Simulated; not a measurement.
# Zr/AlN/TaC: current against voltage, part 2 of 3

Wanted: I(V) for Zr/AlN/TaC. The lower electrode is Zr hcp(0001), the upper one TaC rock salt(111); the barrier is AlN zinc blende(111) (whole bilayers). In the first transport cell, after relaxation, the nearest pair of electrode and barrier is Zr–N at 2.12 Å, along the normal, at the lower face and Ta–Al at 3.20 Å, at a slant, at the upper one. All share a net of side 3.111 Å, which strains the lower electrode by -3.7 %, the upper one by -1.8 % and the barrier by +0.0 %, against typed lattice constants near PBE's. The first steps treat the bulk electrodes alone.

PBE DFT, plane waves, PAW files (the session's first sound run).

So far. Step 4 (Relaxation): The largest force component on a free atom ends at 0.030 eV/Å. At one or more of this run's solves the program warned of density in the dipole ramp over its bound, where dipole, forces and levels can be off.

**5. The voltage sweep**

This step: PBE DFT, plane waves, PAW files; current against voltage, self-consistent between two reservoirs.

System of this step: Zr/AlN/TaC. The cell holds 31 atoms: 11 Zr, 2 N, 2 Al, 8 Ta and 8 C. Its edges and angles: a = 3.111 Å, b = 3.111 Å, c = 68.449 Å, α = 90.0°, β = 90.0°, γ = 120.0°. Regions: left electrode, 11 atoms (11 Zr); barrier, 4 atoms (2 N and 2 Al); right electrode, 16 atoms (8 Ta and 8 C). Vacuum lies along c.

Under bias the potential drop changes the barrier, so density and potential are solved anew at each voltage between two reservoirs. The leads must hold the reservoirs as well as the screening charge.

The input, input.yaml:

```yaml
crystal:
  lattice:
    - [3.111, 0.0, 0.0]
    - [-1.5555, 2.6942050312, 0.0]
    - [0.0, 0.0, 68.4493989224]
  atoms:
    - { symbol: Zr, position: [0.33333333, 0.66666667, 0.1022653246] }
    - { symbol: Zr, position: [0.0, 0.0, 0.1414767012] }
    - { symbol: Zr, position: [0.33333333, 0.66666667, 0.1806880778] }
    - { symbol: Zr, position: [0.0, 0.0, 0.2198994544] }
    - { symbol: Zr, position: [0.33333333, 0.66666667, 0.259110831] }
    - { symbol: Zr, position: [0.0, 0.0, 0.2983222076] }
    - { symbol: Zr, position: [0.33333333, 0.66666667, 0.3375335842] }
    - { symbol: Zr, position: [0.0, 0.0, 0.3767449608] }
    - { symbol: Zr, position: [0.33333333, 0.66666667, 0.4159563373] }
    - { symbol: Zr, position: [0.0, 0.0, 0.4551677139] }
    - { symbol: Zr, position: [0.33333333, 0.66666667, 0.497074291] }
    - { symbol: "N", position: [0.33333333, 0.66666667, 0.5280152845] }
    - { symbol: Al, position: [0.66666667, 0.33333333, 0.5371886263] }
    - { symbol: "N", position: [0.66666667, 0.33333333, 0.5649150847] }
    - { symbol: Al, position: [0.0, 0.0, 0.5752006217] }
    - { symbol: Ta, position: [0.33333333, 0.66666667, 0.6138161703] }
    - { symbol: C, position: [0.66666667, 0.33333333, 0.6302009689] }
    - { symbol: Ta, position: [0.0, 0.0, 0.6493105193] }
    - { symbol: C, position: [0.33333333, 0.66666667, 0.6684200698] }
    - { symbol: Ta, position: [0.66666667, 0.33333333, 0.6875296203] }
    - { symbol: C, position: [0.0, 0.0, 0.7066391707] }
    - { symbol: Ta, position: [0.33333333, 0.66666667, 0.7257487212] }
    - { symbol: C, position: [0.66666667, 0.33333333, 0.7448582717] }
    - { symbol: Ta, position: [0.0, 0.0, 0.7639678221] }
    - { symbol: C, position: [0.33333333, 0.66666667, 0.7830773726] }
    - { symbol: Ta, position: [0.66666667, 0.33333333, 0.8021869231] }
    - { symbol: C, position: [0.0, 0.0, 0.8212964735] }
    - { symbol: Ta, position: [0.33333333, 0.66666667, 0.840406024] }
    - { symbol: C, position: [0.66666667, 0.33333333, 0.8595155745] }
    - { symbol: Ta, position: [0.0, 0.0, 0.8786251249] }
    - { symbol: C, position: [0.33333333, 0.66666667, 0.8977346754] }
kpoints:
  mp_grid: { grid: [12, 12, 1] }
scf:
  occupations: { method: fermi_dirac, width: 0.1 }
  max_iter: 150
hamiltonian:
  xc: pbe
output:
  current_voltage:
    bias: [0.3, 0.5, -0.3, -0.5]
    kmesh: [18, 18]
    leads: [[4, 6], [22, 24]]
    electrode_ends: [10, 15]
  write_potential: true
  write_density: true
  volumetric_format: npy
  elf: true
```

The run is started by

```sh
dft run input.yaml --threads 4 --pin off --max-ram 16384MiB --backend cpu --events-out ev --progress --plain --runs-dir out
```

The job ended after 26 min (4 threads of Arm Neoverse V1, shared host; peak memory 5.2 GiB).

This step gave:

* free energy: -129339.5786 eV
* Fermi energy: 12.06 eV
* conductance at zero bias: 1.65e13 S/m²

Checks by voltage:

```
bias (V)  current density (ampere/m²)  current on every other mesh point (ampere)  drop across the junction (V)  electrons moved  electrons in bound states  misfit, lower lead (eV)  misfit, upper lead (eV)  iterations
    -0.5                     -3.08e13                                    -2.32e-6                       -0.4506         -0.00334                    1.11e-4                   0.0473                  0.05743           6
    -0.3                     -1.07e13                                    -1.20e-6                       -0.2728        -0.001991                    6.46e-5                  0.03831                   0.0629           7
       0                            0                                           0                             0                0                          0                  0.02819                  0.07007           7
     0.3                      1.09e13                                     9.44e-7                        0.2839         0.002596                    6.73e-5                  0.02522                  0.07093           9
     0.5                      3.45e13                                     3.36e-6                        0.4695         0.004305                    1.16e-4                  0.02184                  0.07267           9
```

Cell area 8.382 Å^2. Table of current through one cell by bias:

| bias (V) | current through one cell (μA) |
| --- | --- |
| -0.500 | -2.58 |
| -0.300 | -0.894 |
| 0.000 | 0 |
| 0.300 | 0.913 |
| 0.500 | 2.90 |

Bias 0 V. Transmission and channels, zone mean against energy, zero at the mean Fermi level:

```
energy (eV)  transmission  channels, left  channels, right
     -0.259        0.0230           0.769             1.11
     -0.233        0.0201           0.812             1.11
     -0.207        0.0177           0.645             1.13
     -0.181        0.0174           0.645             1.13
     -0.155        0.0178           0.682             1.17
     -0.129        0.0175           0.682             1.20
     -0.103        0.0162           0.682             1.20
     -0.078        0.0129           0.664             1.20
     -0.052        0.0118           0.552             1.24
     -0.026        0.0149           0.608             1.24
      0.000        0.0182           0.645             1.20
      0.026        0.0195           0.756             1.24
      0.052        0.0206           0.775             1.24
      0.078        0.0257            1.15             1.26
      0.103        0.0300            1.18             1.26
      0.129        0.0297            1.16             1.31
      0.155        0.0263            1.08             1.30
      0.181        0.0455            1.16             1.26
      0.207        0.0595            1.11             1.33
      0.233        0.0753            1.22             1.33
      0.259        0.0706            1.25             1.33
```

Bias 0.5 V. Table of transmission and channels, zone mean by energy, zero at the mean Fermi level:

```
energy (eV)  transmission  channels, left  channels, right
     -0.517        0.0474            1.21             1.11
     -0.491        0.0536            1.25             1.11
     -0.439        0.0548            1.29             1.13
     -0.414        0.0608            1.47             1.13
     -0.362        0.0666            1.40             1.20
     -0.336        0.0700            1.38             1.20
     -0.310        0.0662            1.36             1.24
     -0.259        0.0656            1.18             1.24
     -0.233        0.0725            1.12             1.20
     -0.207        0.0552           0.972             1.24
     -0.155        0.0606           0.880             1.26
     -0.129        0.0654           0.917             1.26
     -0.078        0.0867           0.769             1.30
     -0.052        0.0504           0.657             1.26
     -0.026        0.0524           0.731             1.33
      0.000        0.0535           0.812             1.33
      0.026        0.0558           0.682             1.33
      0.052        0.0647           0.645             1.33
      0.078        0.0770           0.645             1.33
      0.129         0.114           0.682             1.37
      0.155         0.124           0.664             1.37
      0.207         0.107           0.608             1.37
      0.233        0.0929           0.571             1.37
      0.259        0.0711           0.682             1.37
      0.310        0.0499           0.960             1.44
      0.336        0.0499            1.18             1.43
      0.362        0.0395            1.18             1.46
      0.414        0.0306            1.16             1.43
      0.439        0.0323            1.11             1.43
      0.491        0.0312            1.21             1.43
      0.517        0.0305            1.17             1.47
```

Bias -0.5 V. Transmission and channels, zone mean against energy, zero at the mean Fermi level:

```csv
energy (eV),transmission,"channels, left","channels, right"
-0.517,0.0131,0.657,1.01
-0.491,0.0145,0.769,1.01
-0.439,0.0104,0.682,1.06
-0.414,0.0102,0.645,1.06
-0.362,0.0109,0.682,1.06
-0.336,0.00971,0.682,1.02
-0.310,0.0124,0.664,1.06
-0.259,0.00800,0.608,1.06
-0.233,0.00726,0.571,1.06
-0.207,0.00792,0.682,1.06
-0.155,0.0193,0.904,1.09
-0.129,0.0476,1.18,1.09
-0.078,0.0342,1.16,1.11
-0.052,0.0358,1.16,1.11
-0.026,0.0412,1.11,1.11
0.000,0.0496,1.22,1.11
0.026,0.0575,1.21,1.13
0.052,0.0578,1.17,1.17
0.078,0.0649,1.17,1.20
0.129,0.141,1.21,1.20
0.155,0.126,1.19,1.24
0.207,0.132,1.21,1.24
0.233,0.130,1.21,1.24
0.259,0.167,1.18,1.24
0.310,0.202,1.20,1.26
0.336,0.195,1.20,1.26
0.362,0.198,1.18,1.31
0.414,0.248,1.16,1.30
0.439,0.271,1.22,1.33
0.491,0.304,1.12,1.33
0.517,0.305,1.12,1.33
```

The Hartree potential energy less that at 0 V, planar mean by z:

```csv
z (Å),0.3 V (eV),0.5 V (eV),-0.3 V (eV),-0.5 V (eV)
0.0,7.0e-5,-6.1e-4,-0.00354,-0.00553
2.5,0.0699,0.116,-0.0729,-0.121
5.0,0.130,0.216,-0.132,-0.221
7.5,0.130,0.216,-0.133,-0.221
10.0,0.130,0.215,-0.132,-0.220
12.5,0.130,0.215,-0.132,-0.220
15.0,0.129,0.214,-0.131,-0.218
17.5,0.128,0.211,-0.128,-0.212
20.0,0.127,0.209,-0.122,-0.201
22.5,0.125,0.203,-0.120,-0.198
25.0,0.123,0.201,-0.118,-0.193
27.5,0.122,0.200,-0.115,-0.186
30.0,0.119,0.194,-0.110,-0.182
32.5,0.115,0.189,-0.105,-0.178
35.0,0.0914,0.160,-0.0573,-0.107
37.5,-0.00488,0.00374,0.0198,0.0309
40.0,-0.0961,-0.140,0.0957,0.161
42.5,-0.159,-0.261,0.138,0.229
45.0,-0.159,-0.265,0.143,0.237
47.5,-0.160,-0.269,0.151,0.250
50.0,-0.160,-0.267,0.154,0.256
52.5,-0.160,-0.268,0.158,0.263
55.0,-0.169,-0.282,0.164,0.274
57.5,-0.170,-0.284,0.167,0.278
60.0,-0.170,-0.284,0.167,0.279
62.5,-0.161,-0.269,0.158,0.264
65.0,-0.0962,-0.161,0.0927,0.155
67.5,-0.0265,-0.0448,0.0229,0.0386
```

Valence density in the ca plane at fractional y = 0.667, with atoms of Zr and N and Ta and C within 0.2 Å of it. It is the smooth field of the valence electrons, not physical close to the nuclei.

Values in e/Å³, 5 rows by 16 columns, each cell a mean:
```
0.2 0.2 0.2 0.3 0.7 0.2 0.2 0.2 0.1 0.2 0.1 0.5 0.4 0.1 0.2 0.4
0.2 0.6 0.3 0.2 0.4 0.2 0.3 0.5 0.2 0.4 0.2 0.3 0.3 0.1 0.3 0.7
0.5 3.1 1.1 0.2 0.2 0.2 1.6 2.8 0.9 2.1 0.3 0.1 0.1 0.1 1.7 3.1
0.6 3.6 1.4 0.2 0.2 0.2 2.1 3.3 1.2 2.7 0.3 0.1 0.1 0.1 2.2 3.6
0.2 1.3 0.4 0.2 0.3 0.2 0.6 1.2 0.4 0.8 0.2 0.2 0.2 0.1 0.7 1.3
```
Columns run along c (16.0 Å, from fractional 0.40 to 0.63 of the cell), rows up along a (3.1 Å). Atoms in or near the plane, at fractional coordinates: Zr at (0.42, 0.33), Zr at (0.50, 0.33), N at (0.53, 0.33), Ta at (0.61, 0.33).

ELF in the ca plane at fractional y = 0.667, with atoms of Zr and N and Ta and C within 0.2 Å of it. It is the smooth field of the valence electrons, not physical close to the nuclei.

Ten even steps from '0' (0.03) to '9' (0.84), each cell a mean:
```
12243125521343222111233212579984356432357732
12343125531354322111122112579984356532357732
43123212211331244102678731357763344222225631
98513432223312789625999951012322232268752332
47833676666316955847846961000001221484473222
26833677666316944847835962000001221583373122
98623443334313789725999961011222232268752332
54223212211321255203688731246753343223324531
```
Columns run along c (16.0 Å, from fractional 0.42 to 0.65 of the cell), rows up along a (3.1 Å). Atoms in or near the plane, at fractional coordinates: Zr at (0.42, 0.33), Zr at (0.50, 0.33), N at (0.53, 0.33), Ta at (0.61, 0.33).

Electrostatic potential energy in the ca plane at fractional y = 0.667, with atoms of Zr and N and Ta and C within 0.2 Å of it. With pseudopotentials it is smooth inside the atoms' cores, unlike the true potential.

Ten even steps from '0' (-55 eV) to '9' (14 eV), each cell a mean:
```
99999888999988899999999998767899876788999999
99999888999988899999999988767899876678999999
89999889999998999998778998878899987789998778
58986799999999999975335899999876898999985335
27841279999999999862003799999710489999962002
27840179999999999862003699999610489999962002
58985699999999999974225899999865799999975224
89999989999998999997778999878899988889987667
```
Columns run along c (16.0 Å, from fractional 0.51 to 0.74 of the cell; values clipped at the 3rd and 97th percentile), rows up along a (3.1 Å). Atoms in or near the plane, at fractional coordinates: N at (0.53, 0.33), Ta at (0.61, 0.33), C at (0.67, 0.33), Ta at (0.73, 0.33).

All 5 points reached self-consistency. On every other mesh point the currents change by up to 34 %. The leads' potential repeats within 73 meV, on the large side, so longer leads could move the currents.

(Part 2 of 3 ends here.)

[Logs are printed without paths, hosts, clocks, repeated set-up lines and the standing remarks that a program may print on its own settings, such as how far it seeks lower states.]

[Hosts, paths, dates, database ids (printed as entryN), source tags and the programs' standing remarks are cut or masked in the printed files.]
